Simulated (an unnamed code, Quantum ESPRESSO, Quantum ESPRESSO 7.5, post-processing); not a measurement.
**Ballistic transmission: vacuum gap of 7.0 Å between two Nb(110) faces**

How well does the junction conduct in the ballistic limit? It is: vacuum gap of 7.0 Å between two Nb(110) faces.

Main program and level: Quantum ESPRESSO 7.5; plane-wave DFT, PBEsol, GBRV ultrasoft pseudopotentials (cross-check by the unnamed code with PAW datasets).

Report form: the programs' logs are mostly left out.

## 1. The structure

The cell holds 16 atoms: 16 Nb. Its edges and angles: a = 3.320 Å, b = 2.875 Å, c = 42.214 Å, α = 90.0°, β = 90.0°, γ = 54.7°. It derives from Nb. Regions: left lead, 8 atoms (8 Nb); right lead, 8 atoms (8 Nb). The structure is stacked along c, and the current runs across the ab planes.

## 2. Self-consistent run

One periodic cell holds a stretch of lead, the junction and more lead; the atoms stay as built.

Input file scf.in:

```
&control
  prefix = 'scf'
  outdir = './out'
  pseudo_dir = './pseudo'
  calculation = 'scf'
  tprnfor = .true.
/
&system
  ibrav = 0
  nat = 16
  ntyp = 1
  ecutwfc = 40
  ecutrho = 200
  occupations = 'smearing'
  smearing = 'mv'
  degauss = 0.01
/
&electrons
  conv_thr = 1e-07
  mixing_beta = 0.25
  electron_maxstep = 120
  mixing_mode = 'local-TF'
/
ATOMIC_SPECIES
  Nb  92.9064  nb_pbesol_v1.uspp.F.UPF
CELL_PARAMETERS angstrom
  3.32000000000000 0.00000000000000 0.00000000000000
  1.66000000000000 2.34759451353934 0.00000000000000
  0.00000000000000 0.00000000000000 42.21391770309006
ATOMIC_POSITIONS crystal
  Nb  0.000000000000 0.000000000000 0.000000000000
  Nb  0.500000000000 0.000000000000 0.055611860762
  Nb  0.000000000000 0.000000000000 0.111223721525
  Nb  0.500000000000 0.000000000000 0.166835582287
  Nb  0.000000000000 0.000000000000 0.222447443050
  Nb  0.500000000000 0.000000000000 0.278059303812
  Nb  0.000000000000 0.000000000000 0.333671164574
  Nb  0.500000000000 0.000000000000 0.389283025337
  Nb  0.000000000000 0.000000000000 0.555105113901
  Nb  0.500000000000 0.000000000000 0.610716974663
  Nb  0.000000000000 0.000000000000 0.666328835426
  Nb  0.500000000000 0.000000000000 0.721940696188
  Nb  0.000000000000 0.000000000000 0.777552556950
  Nb  0.500000000000 0.000000000000 0.833164417713
  Nb  0.000000000000 0.000000000000 0.888776278475
  Nb  0.500000000000 0.000000000000 0.944388139238
K_POINTS automatic
  9 10 1 0 0 0
```

Run with:

```
$ OMP_NUM_THREADS=1 mpirun -n 4 pw.x -nk 4 -in scf.in > scf.out
```

This step gave:

```
free energy  : -25668.8656 eV
Fermi energy : 15.16 eV
```

The run needed 16 iterations to bring the estimated error under 1e-07 Ry; the largest force on any atom, held or free, is 0.74 eV/Å.

## 3. The open system

prefixt takes both regions from one run: the lead from 0 to bdl, the scattering region from bdl to bds (units of alat). ikind = 1 puts the same lead on both sides. The program's T_tot counts both spins in a run without spin; the tables below give T per spin.

Input file cond.in:

```
&inputcond
  outdir = './out'
  prefixt = 'scf'
  tran_file = 'cond.dat'
  bdl = 1.4142135633
  bds = 12.7150354518
  ikind = 1
  ewind = 4.0
  epsproj = 1e-05
  nz1 = 7
  energy0 = 0.4
  denergy = -0.4
/
43
  0.00000000 0.00000000 0.00694444
  0.00000000 0.08333333 0.01388889
  0.00000000 0.16666667 0.01388889
  0.00000000 0.25000000 0.01388889
  0.00000000 0.33333333 0.01388889
  0.00000000 0.41666667 0.01388889
  0.00000000 0.50000000 0.00694444
  0.08333333 0.00000000 0.02777778
  0.08333333 0.16666667 0.02777778
  0.08333333 0.25000000 0.02777778
  0.08333333 0.33333333 0.02777778
  0.08333333 0.41666667 0.02777778
  0.08333333 0.50000000 0.02777778
  0.16666667 0.00000000 0.02777778
  0.16666667 0.08333333 0.01388889
  0.16666667 0.25000000 0.02777778
  0.16666667 0.33333333 0.02777778
  0.16666667 0.41666667 0.02777778
  0.16666667 0.50000000 0.02777778
  0.16666667 0.58333333 0.01388889
  0.25000000 0.00000000 0.02777778
  0.25000000 0.08333333 0.02777778
  0.25000000 0.33333333 0.02777778
  0.25000000 0.41666667 0.02777778
  0.25000000 0.50000000 0.02777778
  0.25000000 0.58333333 0.02777778
  0.33333333 0.00000000 0.02777778
  0.33333333 0.08333333 0.02777778
  0.33333333 0.16666667 0.01388889
  0.33333333 0.41666667 0.02777778
  0.33333333 0.50000000 0.02777778
  0.33333333 0.58333333 0.02777778
  0.33333333 0.66666667 0.01388889
  0.41666667 0.00000000 0.02777778
  0.41666667 0.08333333 0.02777778
  0.41666667 0.16666667 0.02777778
  0.41666667 0.50000000 0.02777778
  0.41666667 0.58333333 0.02777778
  0.41666667 0.66666667 0.02777778
  0.50000000 0.00000000 0.01388889
  0.50000000 0.08333333 0.02777778
  0.50000000 0.16666667 0.02777778
  0.50000000 0.25000000 0.01388889
3
```

Run with:

```
$ OMP_NUM_THREADS=1 mpirun -n 4 pwcond.x -in cond.in > cond.out
```

Numbers from this step:

- lead channels at the Fermi level, one spin: 1.729
- transmission at the Fermi level, one spin: 0.01988
- conductance: 0.01988 G₀

Per spin; mean over the k mesh across the current. The open channels, zone mean by energy, zero at the Fermi level:

| energy (eV) | open channels, zone mean |
| --- | --- |
| -0.400 | 1.83 |
| 0.000 | 1.73 |
| 0.400 | 1.14 |

Per spin; mean over the k mesh across the current. Table of transmission, zone mean by energy, zero at the Fermi level:

| energy (eV) | transmission, zone mean |
| --- | --- |
| -0.400 | 0.0608 |
| 0.000 | 0.0199 |
| 0.400 | 0.0105 |

At 0.000 eV; k in fractions of b1, b2. Transmission by k point, the first 40 of 43 rows:

| k1 | k2 | weight | t | channels |
| --- | --- | --- | --- | --- |
| 0 | 0 | 0.006944 | 0.0494 | 3 |
| 0 | 0.08333 | 0.01389 | 0.1462 | 3 |
| 0 | 0.1667 | 0.01389 | 0.05524 | 3 |
| 0 | 0.25 | 0.01389 | 0 | 1 |
| 0 | 0.3333 | 0.01389 | 0.00104 | 2 |
| 0 | 0.4167 | 0.01389 | 9.83e-5 | 2 |
| 0 | 0.5 | 0.006944 | 1.68e-5 | 2 |
| 0.08333 | 0 | 0.02778 | 0.1305 | 3 |
| 0.08333 | 0.1667 | 0.02778 | 0.1451 | 4 |
| 0.08333 | 0.25 | 0.02778 | 0.02667 | 2 |
| 0.08333 | 0.3333 | 0.02778 | 0.01705 | 1 |
| 0.08333 | 0.4167 | 0.02778 | 1.91e-4 | 2 |
| 0.08333 | 0.5 | 0.02778 | 2.32e-5 | 2 |
| 0.1667 | 0 | 0.02778 | 0.1083 | 2 |
| 0.1667 | 0.08333 | 0.01389 | 0.1262 | 3 |
| 0.1667 | 0.25 | 0.02778 | 0 | 0 |
| 0.1667 | 0.3333 | 0.02778 | 0.008652 | 2 |
| 0.1667 | 0.4167 | 0.02778 | 0.00375 | 1 |
| 0.1667 | 0.5 | 0.02778 | 1.57e-5 | 2 |
| 0.1667 | 0.5833 | 0.01389 | 1.29e-5 | 2 |
| 0.25 | 0 | 0.02778 | 0 | 0 |
| 0.25 | 0.08333 | 0.02778 | 0.0679 | 3 |
| 0.25 | 0.3333 | 0.02778 | 0 | 0 |
| 0.25 | 0.4167 | 0.02778 | 0 | 0 |
| 0.25 | 0.5 | 0.02778 | 5.48e-5 | 1 |
| 0.25 | 0.5833 | 0.02778 | 2.60e-5 | 2 |
| 0.3333 | 0 | 0.02778 | 0.01126 | 2 |
| 0.3333 | 0.08333 | 0.02778 | 0 | 0 |
| 0.3333 | 0.1667 | 0.01389 | 0.01394 | 2 |
| 0.3333 | 0.4167 | 0.02778 | 0.002094 | 2 |
| 0.3333 | 0.5 | 0.02778 | 5.93e-4 | 2 |
| 0.3333 | 0.5833 | 0.02778 | 1.02e-4 | 1 |
| 0.3333 | 0.6667 | 0.01389 | 1.42e-4 | 1 |
| 0.4167 | 0 | 0.02778 | 8.76e-4 | 2 |
| 0.4167 | 0.08333 | 0.02778 | 0.004709 | 2 |
| 0.4167 | 0.1667 | 0.02778 | 8.10e-4 | 1 |
| 0.4167 | 0.5 | 0.02778 | 2.50e-4 | 2 |
| 0.4167 | 0.5833 | 0.02778 | 1.20e-4 | 3 |
| 0.4167 | 0.6667 | 0.02778 | 8.78e-4 | 1 |
| 0.5 | 0 | 0.01389 | 2.33e-4 | 2 |

The run is unpolarised; a magnetic state was not tried, may lie lower and would change T.

At no point does T exceed the number of channels.

## 4. Transmission with pwcond.x, with ewind = 2.0 and epsproj = 0.001

How much does a setting matter? One run is repeated with a change.

cond.w.in is the input of step 3 with these lines changed:

```diff
@@ -3,3 +3,3 @@
   prefixt = 'scf'
-  tran_file = 'cond.dat'
+  tran_file = 'cond.w.dat'
   bdl = 1.4142135633
@@ -7,4 +7,4 @@
   ikind = 1
-  ewind = 4.0
-  epsproj = 1e-05
+  ewind = 2.0
+  epsproj = 0.001
   nz1 = 7
```

Run with:

```
$ OMP_NUM_THREADS=1 mpirun -n 4 pwcond.x -in cond.w.in > cond.w.out
```

The changed values were drawn from a wide range, not chosen for quality; the comparison shows what they did here together.

Beside the run it was changed from:

| quantity | this run | unchanged run | difference |
| --- | --- | --- | --- |
| transmission at the Fermi level, one spin | 0.01940 | 0.01988 | -4.8e-4 |
| lead channels at the Fermi level, one spin | 1.757 | 1.729 | 0.028 |

Over all energies T moves by up to 0.0035, at -0.4 eV.

The physical values in this table move by up to 2.4 %.

## 5. The same in the unnamed code

As a check, the same structure is run in the unnamed code.

Level of this step: plane-wave DFT, PBEsol, unnamed-code PAW (unnamed code).

Input file input.yaml:

```yaml
crystal:
  lattice:
    - [3.32, 0.0, 0.0]
    - [1.66, 2.3475945135, 0.0]
    - [0.0, 0.0, 42.2139177031]
  atoms:
    - { symbol: Nb, position: [0.0, 0.0, 0.0] }
    - { symbol: Nb, position: [0.5, 0.0, 0.0556118608] }
    - { symbol: Nb, position: [0.0, 0.0, 0.1112237215] }
    - { symbol: Nb, position: [0.5, 0.0, 0.1668355823] }
    - { symbol: Nb, position: [0.0, 0.0, 0.222447443] }
    - { symbol: Nb, position: [0.5, 0.0, 0.2780593038] }
    - { symbol: Nb, position: [0.0, 0.0, 0.3336711646] }
    - { symbol: Nb, position: [0.5, 0.0, 0.3892830253] }
    - { symbol: Nb, position: [0.0, 0.0, 0.5551051139] }
    - { symbol: Nb, position: [0.5, 0.0, 0.6107169747] }
    - { symbol: Nb, position: [0.0, 0.0, 0.6663288354] }
    - { symbol: Nb, position: [0.5, 0.0, 0.7219406962] }
    - { symbol: Nb, position: [0.0, 0.0, 0.777552557] }
    - { symbol: Nb, position: [0.5, 0.0, 0.8331644177] }
    - { symbol: Nb, position: [0.0, 0.0, 0.8887762785] }
    - { symbol: Nb, position: [0.5, 0.0, 0.9443881392] }
kpoints:
  mp_grid: { grid: [9, 10, 1] }
hamiltonian:
  xc: pbesol
scf:
  occupations: { method: fermi_dirac, width: 0.1 }
  convergence: { dr2_threshold: 1.0e-08 }
output:
  transmission: { leads: [[0, 2]], e_range: [-0.4, 0.4], de: 0.4, kmesh: [12, 12] }
  write_potential: true
  write_density: true
  volumetric_format: npy
  elf: true
```

Run with:

```
$ dft run input.yaml --threads 4 --pin off --max-ram 8192MiB --backend cpu --events-out ev --progress --plain --runs-dir out
```

Elapsed: 72 s, on 4 threads; peak memory 1.9 GiB; 4.2 min of CPU time.

Read from the output:

```
free energy                                  : -71924.9375 eV
energy at zero smearing                      : -71924.5385 eV
smearing term TS                             : 0.7979 eV
Fermi energy                                 : 15.02 eV
symmetry operations                          : 4
transmission at the Fermi level, one spin    : 0.02030
lead channels at the Fermi level, one spin   : 1.674
step of the lead's Hamiltonian over a period : 3.6 meV
```

Per spin; mean over the k mesh across the current. Transmission, zone mean against energy, zero at the Fermi level:

| energy (eV) | transmission, zone mean |
| --- | --- |
| -0.400 | 0.0386 |
| 0.000 | 0.0203 |
| 0.400 | 0.00951 |

Per spin; mean over the k mesh across the current. Table of open channels, zone mean by energy, zero at the Fermi level:

| energy (eV) | open channels, zone mean |
| --- | --- |
| -0.400 | 1.85 |
| 0.000 | 1.67 |
| 0.400 | 1.06 |

Valence density in the ca plane at fractional y = 0.000, with atoms of Nb within 0.2 Å of it. It is the smooth field of the valence electrons, not physical close to the nuclei.

Ten even steps from '0' (0.0 e/Å³) to '9' (5.0 e/Å³), each cell a mean:
```
04998300000000000000000000279951000000027994
01453100011000000000000000025420001100013541
00110001355200000000000000001100024531000110
00000002799510000000000000000000149982000000
00000002899610000000000000000000159983000000
00000001587300000000000000000000037861000000
01222000122100000000000000012210012210001221
03786200000000000000000000158741000000026873
15999300000000000000000000289961000000038995
```
Columns run along c (16.0 Å, from fractional 0.31 to 0.69 of the cell), rows up along a (3.3 Å). Atoms in or near the plane, at fractional coordinates: Nb at (0.33, 0.00), Nb at (0.39, 0.50), Nb at (0.56, 0.00), Nb at (0.61, 0.50), Nb at (0.67, 0.00).

ELF in the ca plane at fractional y = 0.000, with atoms of Nb within 0.2 Å of it. It is the smooth field of the valence electrons, not physical close to the nuclei.

Values, 5 rows by 16 columns, each cell a mean:
```
0.49 0.63 0.30 0.25 0.32 0.31 0.04 0.02 0.09 0.33 0.65 0.39 0.27 0.26 0.51 0.62
0.26 0.27 0.33 0.63 0.33 0.11 0.02 0.03 0.25 0.27 0.27 0.27 0.58 0.46 0.27 0.27
0.32 0.35 0.43 0.53 0.44 0.06 0.02 0.04 0.36 0.46 0.31 0.33 0.55 0.55 0.34 0.34
0.29 0.37 0.29 0.51 0.27 0.16 0.03 0.03 0.19 0.24 0.40 0.27 0.46 0.37 0.31 0.36
0.52 0.58 0.33 0.29 0.41 0.37 0.05 0.02 0.07 0.38 0.58 0.43 0.32 0.30 0.54 0.58
```
Columns run along c (16.0 Å, from fractional 0.31 to 0.69 of the cell), rows up along a (3.3 Å). Atoms in or near the plane, at fractional coordinates: Nb at (0.33, 0.00), Nb at (0.39, 0.50), Nb at (0.56, 0.00), Nb at (0.61, 0.50), Nb at (0.67, 0.00).

The unnamed code finds T = 0.0203 against pwcond's 0.0199.

## 6. All levels side by side

All levels:

| step | T at the Fermi level (per spin) | conductance (G0) | r.m.s. T(E) from the first | CPU time of the step (s) | peak memory (GiB) |
| --- | --- | --- | --- | --- | --- |
| unnamed code | 0.0203 | - | 0 | 253.7 | 1.882 |
| pwcond | 0.01988 | 0.01988 | 0.01281 | - | - |
| pwcond, changed setting | 0.0194 | 0.0194 | 0.01083 | - | - |

Per spin; mean over the k mesh across the current. Transmission, zone mean against energy, zero at the Fermi level:

| energy (eV) | unnamed code | pwcond | pwcond, changed setting |
| --- | --- | --- | --- |
| -0.400 | 0.0386 | 0.0608 | 0.0573 |
| 0.000 | 0.0203 | 0.0199 | 0.0194 |
| 0.400 | 0.00951 | 0.0105 | 0.0111 |

## 7. A check by hand

The Landauer sum over the mesh, Σ w T = 0.0278 × 0.145 + 0.0278 × 0.131 + 0.0278 × 0.108 + … = 0.01988.

G = 0.0199 × 77.48 µS = 1.54 µS a cell. Times the area of 7.794 Å², the resistance-area product is A/G = 50.6 fΩ m², the leads' contact resistance included.

## 8. What came out

```yaml
conductance_from_t_at_the_fermi_level_a_cell: 0.0199 G₀
conductance_per_area: 19.8 S/μm²
lead_channels_per_spin: 1.73
the_same_conductance_by_dft: 0.0203 G₀
```

The junction conducts 0.0199 G₀ a cell at the Fermi level (PBEsol, GBRV ultrasoft). At the Fermi level the junction passes 1.1 % of what the leads offer. At the Fermi level pwcond and the unnamed code differ by 2.1 %, a close match. Points with over 2.5 times the mean carry 86 % of T, so the mean leans on few points, and the mesh was not tested. Over -0.4 to 0.4 eV, T lies between 0.010 and 0.061 per spin. The geometry is as built, not relaxed, and the leads are short. Semilocal functionals lack the image potential in a vacuum gap.

[Logs are printed without paths, hosts, clocks, repeated set-up lines and the standing remarks that a program may print on its own settings, such as how far it seeks lower states.]

[Hosts, paths, dates, database ids (printed as entryN), source tags and the programs' standing remarks are cut or masked in the printed files.]

[Maps of the electrostatic potential energy from the unnamed code leave out the sawtooth potential of an applied field or a dipole correction, so their vacuum need not be flat; planar profiles and work functions include it.]
